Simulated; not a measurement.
# Os/BeO/Ir: predicting the conductance of a thicker barrier

Set-up. Plane waves with PAW datasets, PBE. Interfaces are relaxed in a short slab (with D3(BJ) where the barrier is layered), set between ideal electrode layers that go on as semi-infinite leads, and the zero-bias conductance G at 300 K comes from T(E) on a typed mesh. The error is the largest of the program's estimates from energy step, mesh, the leads' potential steps and neutrality; its separate bound for narrow resonances between the energies solved isn't counted and can be far larger. The lower electrode is Os (hcp 0001), the upper Ir (fcc 111) and the barrier BeO (wurtzite 0001), on a net of side 2.73 Å; d is the distance between the electrodes' last planes.

Runs in hand:

```tsv
planes in the barrier	d (Å)	G (S/m²)	error (%)	lead step (meV)
4	7.34	9.01e12	76	46
8	11.74	4.01e10	73	46
```

**Question.** A further run has 12 planes, d = 16.14 Å. Fit G ∝ exp(−βd) to the rows shown and predict its conductance.

Working: Through two points, β = ln(9.01e12 / 4.01e10) / (11.74 − 7.34) = 5.42 / 4.40 = 1.231 Å⁻¹. From the last point shown, G = 4.01e10 × exp(−1.231 × 4.40) = 1.78e8 S/m².

Check: The run gave 9.93e7 S/m², with an error estimate of 84 % and a lead step of 46 meV. The prediction is 1.79 times that, too high by 79 %. That lies within the runs' own error estimates, carried through the fit.

Caveats: The interfaces are ideal, one cell wide, strained to a common net and relaxed from one registry with their symmetry kept. PBE's gaps are too small, so true decay constants are likely larger where the Fermi level lies deep in a gap. No spin-orbit coupling, phonons, disorder or image charges enter. The rows shown are chosen by tests on error estimates (under 100 to 120 %), lead steps (under 150 meV, though the program warns over 25), intact interfaces and, for fits, a steady trend in the rows shown; the data set holds 414 series of this kind, and not all pass.

Wall times in the study that this comes from, which may hold more runs than are used here (PBE, cutoff 420 eV), all on 4 threads of Intel Xeon at 2.50GHz (Skylake/Cascade Lake), shared host:

| run | formula | atoms | k-mesh | wall time |
| --- | --- | --- | --- | --- |
| cell relaxation | Os | 2 | 18×18×7 | 9.8 s |
| cell relaxation | Ir | 3 | 18×18×5 | 20 s |
| relaxation of atoms | BeIrOsO | 16 | 12×12×1 | 91 s |
| SCF and transmission | Be2Ir8Os11O2 | 23 | 12×12×1 | 5.6 min |
| SCF and transmission | Be4Ir8Os11O4 | 27 | 12×12×1 | 5.6 min |
| SCF and transmission | Be6Ir8Os11O6 | 31 | 12×12×1 | 8.7 min |

[Logs are printed without paths, hosts, clocks, repeated set-up lines and the standing remarks that a program may print on its own settings, such as how far it seeks lower states.]
